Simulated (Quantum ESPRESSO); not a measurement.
**NiO2 monolayer: does it carry moments?**

Aim: find out whether NiO2 monolayer keeps magnetic moments.

Main program and level: Quantum ESPRESSO 7.5; PBE with U = 4.5 eV on Ni d, ortho-atomic projectors; plane waves, U on orthogonalised atomic orbitals unless named otherwise, collinear spin, no spin–orbit coupling.

## (1) The structure

The cell holds 3 atoms: 1 Ni and 2 O. Cell: a = 2.815 Å, b = 2.814 Å, c = 17.091 Å, α = 90.0°, β = 90.0°, γ = 120.0°. It derives from NiO2. one layer cut from the bulk crystal, unrelaxed, 15 A of vacuum. Vacuum lies along c.

## (2) Probe run

One run in the crystal's own cell, under PBE with U = 4.5 eV on Ni d, ortho-atomic projectors, Quantum ESPRESSO with GBRV potentials, shows which elements keep a moment. Transition or f elements with 0.3 μB or more enter the spin model; moments induced on other atoms do not.

pw.in

```
&control
  calculation = 'scf'
  prefix = 'pw'
  outdir = './tmp/'
  pseudo_dir = './pseudo/'
  verbosity = 'low'
/
&system
  ibrav = 0
  nat = 3
  ntyp = 2
  ecutwfc = 45
  ecutrho = 360
  nbnd = 25
  occupations = 'smearing'
  smearing = 'fd'
  degauss = 0.00367493
  nspin = 2
  starting_magnetization(1) = 0.1111
/
&electrons
  conv_thr = 7.5e-09
  electron_maxstep = 120
  mixing_beta = 0.3
  mixing_mode = 'plain'
/
ATOMIC_SPECIES
  Ni 58.6934 Ni.upf
  O 15.9990 O.upf
CELL_PARAMETERS angstrom
  2.81463536 -0.00000021 0.00000000
  -1.40678236 2.43723679 0.00000000
  0.00000000 0.00000000 17.09069100
ATOMIC_POSITIONS crystal
  Ni 0.00000000 0.00000000 0.50000000
  O 0.67631200 0.33815600 0.56116500
  O 0.32368800 0.66184400 0.43883500
K_POINTS automatic
  10 10 1 0 0 0
HUBBARD {ortho-atomic}
U Ni-3d 4.5
```

The run is started by

```
> OMP_NUM_THREADS=1 mpirun -n 4 pw.x -nk 4 -in pw.in > pw.out
```

Output:

```text
Program PWSCF v.7.5 starts
[...]
unit-cell volume          =     791.1814 (a.u.)^3
     number of atoms/cell      =            3
[...]
number of electrons       =        30.00
     number of Kohn-Sham states=           25
     kinetic-energy cutoff     =      45.0000  Ry
     charge density cutoff     =     360.0000  Ry
     scf convergence threshold =      7.5E-09
[...]
Exchange-correlation= SLA  PW   PBE  PBE
[...]
Hubbard projectors: ortho-atomic
     Hubbard parameters of DFT+U (Dudarev formulation) in eV:
[...]
atomic species   magnetization
[...]
2 Sym. Ops., with inversion, found
[...]
number of k points=    52  Fermi-Dirac smearing, width (Ry)=  0.0037
[...]
Number of occupied Hubbard levels =    8.0000
     Atomic wfc used for Hubbard projectors are orthogonalized
[...]
iteration #  1     ecut=    45.00 Ry     beta= 0.30
[...]
Number of occupied Hubbard levels =    2.3359
     total energy              =    -386.75067519 Ry
     estimated scf accuracy    <      53.42714903 Ry
     total magnetization       =     1.82 Bohr mag/cell
     absolute magnetization    =     1.82 Bohr mag/cell
     iteration #  2     ecut=    45.00 Ry     beta= 0.30
[...]
total energy              =    -406.78221517 Ry
     estimated scf accuracy    <      29.02829409 Ry
     total magnetization       =     0.10 Bohr mag/cell
     absolute magnetization    =     0.12 Bohr mag/cell
     iteration #  3     ecut=    45.00 Ry     beta= 0.30
[...]
total energy              =    -407.17429903 Ry
     estimated scf accuracy    <       5.61736166 Ry
     total magnetization       =     0.11 Bohr mag/cell
     absolute magnetization    =     0.28 Bohr mag/cell
[...]
total energy              =    -407.55552722 Ry
[...]
iteration # 21     ecut=    45.00 Ry     beta= 0.30
[...]
total energy              =    -407.55552739 Ry
     estimated scf accuracy    <       0.00000002 Ry
     total magnetization       =     0.00 Bohr mag/cell
     absolute magnetization    =     0.00 Bohr mag/cell
     iteration # 22     ecut=    45.00 Ry     beta= 0.30
[...]
Magnetic moment per site  (integrated on atomic sphere of radius R)
     atom   1 (R=0.282)  charge= 15.2046  magn=  0.0002
     atom   2 (R=0.282)  charge=  5.1486  magn= -0.0001
     atom   3 (R=0.282)  charge=  5.1486  magn= -0.0001
     End of self-consistent calculation
     =================== HUBBARD OCCUPATIONS ===================
     ------------------------ ATOM    1 ------------------------
     Tr[ns(  1)] (up, down, total) =   4.08518  4.08497  8.17015
     Atomic magnetic moment for atom   1 =   0.00021
     SPIN  1
     eigenvalues:
       0.553  0.557  0.992  0.992  0.992
     eigenvectors (columns):
      -0.000 -0.005 -0.517  0.000 -0.856
       0.404 -0.689 -0.448 -0.294  0.274
[...]
occupation matrix ns (before diag.):
[...]
SPIN  2
     eigenvalues:
[...]
eigenvectors (columns):
[...]
occupation matrix ns (before diag.):
[...]
0.001  0.000  0.209  0.838 -0.003
       0.001  0.210  0.000 -0.003  0.834
     Number of occupied Hubbard levels =    8.1702
     Number of k-points >= 100: set verbosity='high' to print the bands.
     the Fermi energy is    -3.9871 ev
!    total energy              =    -407.55552745 Ry
     estimated scf accuracy    <          5.2E-09 Ry
     smearing contrib. (-TS)   =      -0.00000000 Ry
     internal energy E=F+TS    =    -407.55552745 Ry
     The total energy is F=E-TS. E is the sum of the following terms:
     one-electron contribution =   -2006.49436839 Ry
     hartree contribution      =    1003.82557476 Ry
     xc contribution           =     -49.71906872 Ry
     ewald contribution        =     644.66096020 Ry
     Hubbard energy            =       0.17137470 Ry
     total magnetization       =     0.00 Bohr mag/cell
     absolute magnetization    =     0.00 Bohr mag/cell
     convergence has been achieved in  22 iterations
=------------------------------------------------------------------------------=
   JOB DONE.
=------------------------------------------------------------------------------=
```

Wall time 1.9 min (4 MPI ranks of Arm Neoverse V1, shared host); peak memory 1.1 GiB; 7.5 min of CPU time.

No atom keeps a moment above 0.05 μB.

The run ends non-magnetic; no element reaches 0.3 μB.

## (3) Parallel start

The parallel start is run again with a narrower occupation width, which is kinder to small moments.

pw.in, as its differences from that of step 2:

```diff
@@ -16,3 +16,3 @@
   smearing = 'fd'
-  degauss = 0.00367493
+  degauss = 0.00293995
   nspin = 2
```

Output:

```text
[banner, memory and clock lines left out]
Program PWSCF v.7.5 starts
[...]
unit-cell volume          =     791.1814 (a.u.)^3
     number of atoms/cell      =            3
[...]
number of electrons       =        30.00
     number of Kohn-Sham states=           25
     kinetic-energy cutoff     =      45.0000  Ry
     charge density cutoff     =     360.0000  Ry
     scf convergence threshold =      7.5E-09
[...]
Exchange-correlation= SLA  PW   PBE  PBE
[...]
Hubbard projectors: ortho-atomic
     Hubbard parameters of DFT+U (Dudarev formulation) in eV:
[...]
atomic species   magnetization
[...]
2 Sym. Ops., with inversion, found
[...]
number of k points=    52  Fermi-Dirac smearing, width (Ry)=  0.0029
[...]
Number of occupied Hubbard levels =    8.0000
     Atomic wfc used for Hubbard projectors are orthogonalized
[...]
iteration #  1     ecut=    45.00 Ry     beta= 0.30
[...]
Number of occupied Hubbard levels =    2.3404
     total energy              =    -386.79472273 Ry
     estimated scf accuracy    <      53.33498037 Ry
     total magnetization       =     1.81 Bohr mag/cell
     absolute magnetization    =     1.82 Bohr mag/cell
     iteration #  2     ecut=    45.00 Ry     beta= 0.30
[...]
total energy              =    -406.77926632 Ry
     estimated scf accuracy    <      28.99314859 Ry
     total magnetization       =     0.10 Bohr mag/cell
     absolute magnetization    =     0.12 Bohr mag/cell
     iteration #  3     ecut=    45.00 Ry     beta= 0.30
[...]
total energy              =    -407.17523038 Ry
     estimated scf accuracy    <       5.59939934 Ry
     total magnetization       =     0.10 Bohr mag/cell
     absolute magnetization    =     0.29 Bohr mag/cell
[...]
total energy              =    -407.55552705 Ry
[...]
iteration # 21     ecut=    45.00 Ry     beta= 0.30
[...]
total energy              =    -407.55552741 Ry
     estimated scf accuracy    <          9.7E-09 Ry
     total magnetization       =     0.00 Bohr mag/cell
     absolute magnetization    =     0.00 Bohr mag/cell
     iteration # 22     ecut=    45.00 Ry     beta= 0.30
[...]
Magnetic moment per site  (integrated on atomic sphere of radius R)
     atom   1 (R=0.282)  charge= 15.2047  magn=  0.0002
     atom   2 (R=0.282)  charge=  5.1486  magn= -0.0001
     atom   3 (R=0.282)  charge=  5.1486  magn= -0.0001
     End of self-consistent calculation
     =================== HUBBARD OCCUPATIONS ===================
     ------------------------ ATOM    1 ------------------------
     Tr[ns(  1)] (up, down, total) =   4.08520  4.08498  8.17018
     Atomic magnetic moment for atom   1 =   0.00021
     SPIN  1
     eigenvalues:
       0.553  0.557  0.992  0.992  0.992
     eigenvectors (columns):
      -0.000 -0.005 -0.517  0.000 -0.856
       0.404 -0.689 -0.448 -0.294  0.274
[...]
occupation matrix ns (before diag.):
[...]
SPIN  2
     eigenvalues:
[...]
eigenvectors (columns):
[...]
occupation matrix ns (before diag.):
[...]
0.001  0.000  0.209  0.838 -0.003
       0.001  0.210  0.000 -0.003  0.834
     Number of occupied Hubbard levels =    8.1702
     Number of k-points >= 100: set verbosity='high' to print the bands.
     the Fermi energy is    -3.9723 ev
!    total energy              =    -407.55552745 Ry
     estimated scf accuracy    <          3.0E-09 Ry
     smearing contrib. (-TS)   =      -0.00000000 Ry
     internal energy E=F+TS    =    -407.55552745 Ry
     The total energy is F=E-TS. E is the sum of the following terms:
     one-electron contribution =   -2006.49473703 Ry
     hartree contribution      =    1003.82595599 Ry
     xc contribution           =     -49.71908106 Ry
     ewald contribution        =     644.66096020 Ry
     Hubbard energy            =       0.17137445 Ry
     total magnetization       =     0.00 Bohr mag/cell
     absolute magnetization    =     0.00 Bohr mag/cell
     convergence has been achieved in  22 iterations
```

Wall time 1.9 min (4 MPI ranks); peak memory 0.82 GiB.

No atom keeps a moment above 0.05 μB.

The run ends non-magnetic.

## (4) Compensated q=(0,1/2,0) +− start

Some crystals lose a parallel moment but keep an opposed one, so this pattern is tried.

pw.in

```
&control
  calculation = 'scf'
  prefix = 'pw'
  outdir = './tmp/'
  pseudo_dir = './pseudo/'
  verbosity = 'low'
/
&system
  ibrav = 0
  nat = 6
  ntyp = 3
  ecutwfc = 45
  ecutrho = 360
  nbnd = 42
  occupations = 'smearing'
  smearing = 'fd'
  degauss = 0.00293995
  nspin = 2
  starting_magnetization(1) = 0.1111
  starting_magnetization(2) = -0.1111
/
&electrons
  conv_thr = 1.5e-08
  electron_maxstep = 120
  mixing_beta = 0.3
  mixing_mode = 'plain'
/
ATOMIC_SPECIES
  Ni1 58.6934 Ni.upf
  Ni2 58.6934 Ni.upf
  O 15.9990 O.upf
CELL_PARAMETERS angstrom
  2.81463536 -0.00000021 0.00000000
  -2.81356472 4.87447358 0.00000000
  0.00000000 0.00000000 17.09069100
ATOMIC_POSITIONS crystal
  Ni1 0.00000000 0.00000000 0.50000000
  Ni2 0.00000000 0.50000000 0.50000000
  O 0.67631200 0.16907800 0.56116500
  O 0.67631200 0.66907800 0.56116500
  O 0.32368800 0.33092200 0.43883500
  O 0.32368800 0.83092200 0.43883500
K_POINTS automatic
  10 5 1 0 0 0
HUBBARD {ortho-atomic}
U Ni1-3d 4.5
U Ni2-3d 4.5
```

Output:

```text
[banner, memory and clock lines left out]
Program PWSCF v.7.5 starts
[...]
unit-cell volume          =    1582.3628 (a.u.)^3
     number of atoms/cell      =            6
[...]
number of electrons       =        60.00
     number of Kohn-Sham states=           42
     kinetic-energy cutoff     =      45.0000  Ry
     charge density cutoff     =     360.0000  Ry
[...]
The total energy is F=E-TS. E is the sum of the following terms:
     one-electron contribution =   -4012.98875946 Ry
     hartree contribution      =    2007.65120959 Ry
     xc contribution           =     -99.43817554 Ry
     ewald contribution        =    1289.32192040 Ry
     Hubbard energy            =       0.34275012 Ry
     total magnetization       =    -0.00 Bohr mag/cell
     absolute magnetization    =     0.00 Bohr mag/cell
     convergence has been achieved in  23 iterations
[key lines of the parts left out:]
!    total energy              =    -815.11105489 Ry
the Fermi energy is    -3.9781 ev
```

Wall time 4.1 min (4 MPI ranks); peak memory 1.6 GiB; 16 min of CPU time.

No atom keeps a moment above 0.05 μB.

The run ends non-magnetic.

## (5) Compensated q=(1/2,0,0) +− start

Some crystals lose a parallel moment but keep an opposed one, so this pattern is tried.

This run holds the same structure in another cell (a 2.815 → 5.629 Å, b 5.628 → 2.814 Å).

pw.in, as its differences from that of step 4:

```diff
@@ -32,4 +32,4 @@
 CELL_PARAMETERS angstrom
-  2.81463536 -0.00000021 0.00000000
-  -2.81356472 4.87447358 0.00000000
+  5.62927072 -0.00000042 0.00000000
+  -1.40678236 2.43723679 0.00000000
   0.00000000 0.00000000 17.09069100
@@ -37,9 +37,9 @@
   Ni1 0.00000000 0.00000000 0.50000000
-  Ni2 0.00000000 0.50000000 0.50000000
-  O 0.67631200 0.16907800 0.56116500
-  O 0.67631200 0.66907800 0.56116500
-  O 0.32368800 0.33092200 0.43883500
-  O 0.32368800 0.83092200 0.43883500
+  Ni2 0.50000000 0.00000000 0.50000000
+  O 0.33815600 0.33815600 0.56116500
+  O 0.83815600 0.33815600 0.56116500
+  O 0.16184400 0.66184400 0.43883500
+  O 0.66184400 0.66184400 0.43883500
 K_POINTS automatic
-  10 5 1 0 0 0
+  5 10 1 0 0 0
 HUBBARD {ortho-atomic}
```

Output:

```text
[banner, memory and clock lines left out]
Program PWSCF v.7.5 starts
[...]
unit-cell volume          =    1582.3628 (a.u.)^3
     number of atoms/cell      =            6
[...]
number of electrons       =        60.00
     number of Kohn-Sham states=           42
     kinetic-energy cutoff     =      45.0000  Ry
     charge density cutoff     =     360.0000  Ry
[...]
The total energy is F=E-TS. E is the sum of the following terms:
     one-electron contribution =   -4012.98966818 Ry
     hartree contribution      =    2007.65214073 Ry
     xc contribution           =     -99.43819718 Ry
     ewald contribution        =    1289.32192040 Ry
     Hubbard energy            =       0.34274926 Ry
     total magnetization       =     0.00 Bohr mag/cell
     absolute magnetization    =     0.00 Bohr mag/cell
     convergence has been achieved in  22 iterations
[key lines of the parts left out:]
!    total energy              =    -815.11105497 Ry
the Fermi energy is    -3.9794 ev
```

The job ended after 3.7 min (4 MPI ranks; peak memory 1.6 GiB; 15 min of CPU time).

No atom keeps a moment above 0.05 μB.

The run ends non-magnetic.

## (6) What came out

```yaml
start_parallel: non-magnetic
start_compensated_q_0_1_over_2_0: non-magnetic
start_compensated_q_1_over_2_0_0: non-magnetic
```

NiO2 monolayer keeps no moment at this level from any start that finished.

[Logs and program files are shortened in this print: banners, set-up blocks, solver, clock and traceback lines can be left out without a mark of their own.]

[Logs are printed without paths, hosts, clocks, repeated set-up lines and the standing remarks that a program may print on its own settings, such as how far it seeks lower states.]

[Hosts, paths, dates, database ids (printed as entryN), source tags and the programs' standing remarks are cut or masked in the printed files.]

[Where a cell is said to come from a database of computed structures, the database is the Materials Project.]
